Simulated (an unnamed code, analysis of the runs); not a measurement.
# Scatterers in a linear Mg-H chain, part 4 of 4

Aim: how strongly do single defects scatter electrons in this chain?

unnamed code; DFT PBE, plane waves, PAW; relaxation of a chain's period (the session's first sound run).

So far, conductance of the junction (G₀): step 5 (transmission between the leads, spin collinear) 0.00977.

### 7. Transmission between the leads, spin none

This step: DFT PBE, plane waves, PAW; transmission of a junction in a chain (unnamed code).

System of this step: linear Mg-H chain, one atom moved sideways, not relaxed. The cell holds 18 atoms: 9 Mg and 9 H. Cell: a = 7.500 Å, b = 7.500 Å, c = 36.203 Å, α = 90.0°, β = 90.0°, γ = 90.0°. Regions: held atoms, 12 atoms (6 Mg and 6 H); free atoms, 6 atoms (3 Mg and 3 H). Vacuum lies along a and b. The structure's axis is c.

The transmission is computed for this geometry, without spin, unlike the transmission run before.

File input.yaml:

```yaml
crystal:
  lattice:
    - [7.5, 0.0, 0.0]
    - [0.0, 7.5, 0.0]
    - [0.0, 0.0, 36.2034920225]
  atoms:
    - { symbol: Mg, position: [0.5, 0.5, 0.0] }
    - { symbol: H, position: [0.5, 0.5, 0.055555556] }
    - { symbol: Mg, position: [0.5, 0.5, 0.111111111] }
    - { symbol: H, position: [0.5, 0.5, 0.166666667] }
    - { symbol: Mg, position: [0.5, 0.5, 0.222222222] }
    - { symbol: H, position: [0.5, 0.5, 0.277777778] }
    - { symbol: Mg, position: [0.5, 0.5, 0.333333333] }
    - { symbol: H, position: [0.5, 0.5, 0.388888889] }
    - { symbol: Mg, position: [0.66, 0.5, 0.444444444] }
    - { symbol: H, position: [0.5, 0.5, 0.5] }
    - { symbol: Mg, position: [0.5, 0.5, 0.555555556] }
    - { symbol: H, position: [0.5, 0.5, 0.611111111] }
    - { symbol: Mg, position: [0.5, 0.5, 0.666666667] }
    - { symbol: H, position: [0.5, 0.5, 0.722222222] }
    - { symbol: Mg, position: [0.5, 0.5, 0.777777778] }
    - { symbol: H, position: [0.5, 0.5, 0.833333333] }
    - { symbol: Mg, position: [0.5, 0.5, 0.888888889] }
    - { symbol: H, position: [0.5, 0.5, 0.944444444] }
kpoints:
  mp_grid: { grid: [1, 1, 4] }
scf:
  occupations: { method: fermi_dirac, width: 0.05 }
hamiltonian:
  xc: pbe
output:
  transmission:
    e_range: [-2, 2]
    de: 0.035
    kmesh: [1, 1]
    reduced_basis: true
    leads: [[16, 0]]
  dos: { projected: true, e_range: [-4, 3] }
  write_potential: true
  write_density: true
  volumetric_format: npy
```

Command:

```bash
$ dft run input.yaml --threads 4 --pin off --max-ram 8192MiB --backend cpu --events-out ev --progress --plain --runs-dir out
```

Numbers of over 12 decimals in the logs are rounded to 6 here.

What it wrote:

```text
[...]
Crystal: 18 atoms, lattice volume = 2036.446 Å³
Basis set: ecut = 420 eV, 39865 PW (Γ)
Bands: 68, of which v1, the nominal top of the filled ones, is band 50 counted from 1 (49 counted from 0)
Symmetry: 4 space group operations
[...]
k-points: 3 of 4
[...]
SCF iter   1: F=—  HF=-17441.898586 eV  |F-HF|=—  |Δ(HF+E_count)|=         —  Δρ=2.41e-3  dr2=1.02e0  ethr=1.77e-3  ⟨swp⟩=23.0  Hψ=1554  notcnv=0  defer=2
[...]
SCF iter   8: F=-17441.861502 eV  HF=-17441.861502 eV  |F-HF|=2.76e-8  |Δ(HF+E_count)|=   1.54e-7  Δρ=1.09e-6  dr2=4.95e-8  ethr=1.01e-10  ⟨swp⟩=20.7  Hψ=920  notcnv=0
SCF 1 converged in 8 iterations: F = -17441.861502 eV  dr2 = 4.95e-8
[...]
transmission: 45 of 270 steps passed
transmission: 90 of 270 steps passed
[...]
transmission: 270 of 270 steps passed
[...]
SCF converged after 8 iterations
Free energy (F): -17441.861502 eV
[...]
Internal energy: -17441.803017 eV  (E = F + TS)
E sigma→0 (E₀):  -17441.832260 eV
Entropy (-TS):   -0.058485 eV (-3.249 meV/atom)
Fermi energy:    -1.477289 eV
[...]
--- Band table (eV) ---
  k-point 0: bands = [... 46 lower, -2.5494, -2.0635, -1.9873, -1.4003, -1.1728, -0.8883, -0.7405, -0.7266, ... 14 higher]
  k-point 1: bands = [... 46 lower, -2.4834, -2.2007, -1.8471, -1.4737, -1.1352, -0.8861, -0.7559, -0.7172, ... 14 higher]
  k-point 2: bands = [... 46 lower, -2.3720, -2.3385, -1.7323, -1.5686, -1.1067, -0.8833, -0.7673, -0.7125, ... 14 higher]
--- Transmission ---
  basis      : 497 plane waves across, 45 finite elements along
  points     : 1, standing for a mesh of 1 x 1
[...]
crystal 0  : Mg1H1, at the sites [16, 0], period 4.0226 Å, over 34.19 Å; its Hamiltonian steps by up to 42.8 meV: too much for a lead, lay more layers or, if its atoms are ordered, name the step of that order
[...]
filled         : 13.4 meV under the level at which it is neutral
    channels       : 1.000000e0 a spin
[...]
junction   : crystal 0 to crystal 0, -1.70 to 30.48 Å
    transmission   : 4.351313e-1 a spin
    error estimate : 1.087906e-4 a spin from the reduction of the transverse basis, at the most 1.333549e-3 at 0.730000 eV
    conductance    : 5.9250e13 S/m² at 300 K (5.9165e13 on every other energy)
[...]
resistance     : 9.6180e-3 Ω µm² beyond half of each lead's own
```

Elapsed: 11 s, on 4 threads of AMD EPYC 9R45, shared host; peak memory 2 GiB; 38 s of CPU time.

This step gave:

| Item | Value |
| --- | --- |
| energy at zero smearing | -17441.8323 eV |
| transmission at the energy nearest the Fermi level, one spin | 0.4351 |
| step of the lead's Hamiltonian | 42.8 meV |
| conductance of the junction | 0.4301 G₀ |

Transmission, one spin against energy, zero at the Fermi level:

| energy (eV) | transmission, one spin |
| --- | --- |
| -2.000 | 0 |
| -1.790 | 0 |
| -1.615 | 0 |
| -1.405 | 0 |
| -1.195 | 0.262 |
| -0.985 | 0.812 |
| -0.810 | 0.998 |
| -0.775 | 0.999 |
| -0.600 | 0.924 |
| -0.390 | 0.781 |
| -0.215 | 0.638 |
| -0.005 | 0.435 |
| 0.205 | 0.230 |
| 0.415 | 0.0578 |
| 0.590 | 0.00150 |
| 0.730 | 0.399 |
| 0.800 | 0 |
| 1.010 | 0.0331 |
| 1.185 | 0.180 |
| 1.395 | 0.277 |
| 1.605 | 0.474 |
| 1.815 | 0.761 |

Table of open channels of the lead, one spin by energy, zero at the Fermi level:

energy (eV), open channels of the lead, one spin and a bar:
```
   -1.405       0.00 
   -1.195       1.00 ###############
   -0.985       1.00 ###############
   -0.810       1.00 ###############
   -0.600       1.00 ###############
   -0.390       1.00 ###############
   -0.215       1.00 ###############
   -0.005       1.00 ###############
    0.205       1.00 ###############
    0.415       1.00 ###############
    0.590       1.00 ###############
    0.800       0.00 
    1.010       2.00 ##############################
    1.185       2.00 ##############################
    1.395       2.00 ##############################
    1.605       2.00 ##############################
    1.815       2.00 ##############################
```

Projected DOS an atom over height of the atomic layer and energy from the Fermi level.  broadened by a Gaussian of 0.15 eV, since few k-points sample the long cell.

Ten even steps from '_' (0.00 states/eV) to '@' (1.78 states/eV), each cell a mean:
```
____________________________________
____________________________________
..::..--..::______::..--..::..::..::
..--..==::++..__..++::==..--..==::==
..--__....==......==....__--..::..::
__::....__::..::..::__....::__......
__....::__....--....__::....__::..::
__..__--__....==....__--__..__::__::
__::__::__::__**__::__::__::__::__::
__==__==__--__##__--__==__==__--__--
__++__++__--__==__--__++__++__++__++
__::__..______..______..__::__::__::
____________________________________
____________________________________
____________________________________
____________________________________
____________________________________
____________________________________
____________________________________
____________________________________
________....**__**....______________
________....@@__@@....______________
```
Columns: height of the atomic layer (Å) from 2.01 to 36.2; rows upwards: energy from the Fermi level (eV) from -3.98 to 1.47.

The conductance is 0.430 G₀, with 1 channel a spin open in the lead. The lead's Hamiltonian steps by 42.8 meV, which the program calls too much for a lead. The largest term of the program's error estimate is 20 %.

### 8. Conductance and thermopower from T(E)

This step: Landauer integrals over the computed T(E), interpolated linearly between its energies (analysis of the runs above).

Numbers from this step:

| Item | Value |
| --- | --- |
| conductance at 300 K, interpolated from T(E) | 0.4301 G₀ |
| thermopower at 300 K | 16.93 μV/K |
| Lorenz number over L0 | 0.9876 |

T(E) held rigid; rough near sharp steps of T(E). Conductance at 300 K against shift of the leads' level:

| shift of the leads' level (eV) | conductance at 300 K (G₀) |
| --- | --- |
| -1.35 | 0.00466 |
| -1.25 | 0.107 |
| -1.15 | 0.391 |
| -1.05 | 0.658 |
| -0.95 | 0.864 |
| -0.85 | 0.973 |
| -0.75 | 0.989 |
| -0.65 | 0.951 |
| -0.50 | 0.858 |
| -0.40 | 0.788 |
| -0.30 | 0.710 |
| -0.20 | 0.624 |
| -0.10 | 0.529 |
| 0.00 | 0.430 |
| 0.10 | 0.331 |
| 0.20 | 0.236 |
| 0.30 | 0.147 |
| 0.40 | 0.0706 |
| 0.50 | 0.0191 |
| 0.60 | 0.0189 |
| 0.70 | 0.145 |
| 0.80 | 0.0385 |
| 0.95 | 0.0173 |
| 1.05 | 0.0611 |
| 1.15 | 0.144 |
| 1.25 | 0.219 |
| 1.35 | 0.261 |
| 1.45 | 0.314 |
| 1.55 | 0.408 |
| 1.65 | 0.540 |

T(E) held rigid; rough near sharp steps of T(E). The thermopower at 300 K by shift of the leads' level:

| shift of the leads' level (eV) | thermopower at 300 K (μV/K) |
| --- | --- |
| -1.35 | -410 |
| -1.25 | -152 |
| -1.15 | -53.3 |
| -1.05 | -26.9 |
| -0.95 | -13.6 |
| -0.85 | -4.43 |
| -0.75 | 1.21 |
| -0.65 | 3.98 |
| -0.50 | 5.74 |
| -0.40 | 6.85 |
| -0.30 | 8.47 |
| -0.20 | 10.7 |
| -0.10 | 13.5 |
| 0.00 | 16.9 |
| 0.10 | 21.6 |
| 0.20 | 28.8 |
| 0.30 | 41.7 |
| 0.40 | 68.2 |
| 0.50 | 119 |
| 0.60 | -198 |
| 0.70 | -45.9 |
| 0.80 | 218 |
| 0.95 | -110 |
| 1.05 | -78.2 |
| 1.15 | -44.2 |
| 1.25 | -18.4 |
| 1.35 | -11.9 |
| 1.45 | -16.7 |
| 1.55 | -20.6 |
| 1.65 | -19.1 |

The two levels move by half the bias each and T(E) is held rigid. The current from the zero-bias T(E) by bias:

| bias (V) | current from the zero-bias T(E) (μA) |
| --- | --- |
| 0.000 | 0 |
| 0.100 | 3.33 |
| 0.200 | 6.67 |
| 0.300 | 10.00 |
| 0.400 | 13.3 |
| 0.500 | 16.7 |
| 0.600 | 20.0 |
| 0.700 | 23.3 |
| 0.800 | 26.6 |
| 0.900 | 30.0 |
| 1.000 | 33.3 |
| 1.100 | 36.8 |
| 1.200 | 40.3 |
| 1.300 | 44.1 |
| 1.400 | 48.2 |
| 1.500 | 52.6 |
| 1.600 | 56.8 |
| 1.700 | 60.7 |
| 1.800 | 64.4 |
| 1.900 | 67.9 |
| 2.000 | 71.2 |

The thermopower is 16.9 μV/K. The Lorenz ratio is 0.99, where the Wiedemann-Franz law gives 1. Moving the level by up to 0.1 eV either way gives 13 to 22 μV/K.

### 9. Summary of results

* conductance of the perfect wire: 1.000 G₀
* conductance, two Mg replaced by Ir, 2 periods apart: 0.00977 G₀ (one error term of 162 %, so a rough value at best)
* thermopower, two Mg replaced by Ir, 2 periods apart: -2.80 μV/K (rough, as the conductance is)
* spin polarisation of T at the Fermi level, two Mg replaced by Ir, 2 periods apart: 94.8 %
* conductance, one atom moved sideways, not relaxed: 0.430 G₀
* thermopower, one atom moved sideways, not relaxed: 16.9 μV/K

What this shows: The lowest conductance comes with two Mg replaced by Ir, 2 periods apart (0.00977 G₀) and the highest with one atom moved sideways, not relaxed (0.430 G₀). With two Mg replaced by Ir, 2 periods apart, 1 % of the conductance of that run's own lead (1.000 G₀) is left, so it blocks most of the current. With one atom moved sideways, not relaxed, 43 % of the conductance of that run's own lead (1.000 G₀) is left. Transport is coherent and elastic here: the atoms are frozen, so scattering by vibrations plays no part. The free region is short: held atoms still bear up to 1.0 eV/Å after a relaxation, and in that cell it isn't centred on the defect. Spin-orbit coupling is left out, which matters for the bands of heavy atoms. No search over magnetic orders was made; another may lie lower. In 2 runs the program finds the step of the lead's Hamiltonian too large, so longer leads may change the transmission. One term of the program's error estimate for a conductance, of a junction or of the perfect wire, reaches 162 % in this session. A cell with an odd number of electrons ran without spin; a level of the scatterer near the Fermi level could split if spin were allowed.

[Logs are printed without paths, hosts, clocks, repeated set-up lines and the standing remarks that a program may print on its own settings, such as how far it seeks lower states.]

[Hosts, paths, dates, database ids (printed as entryN), source tags and the programs' standing remarks are cut or masked in the printed files.]
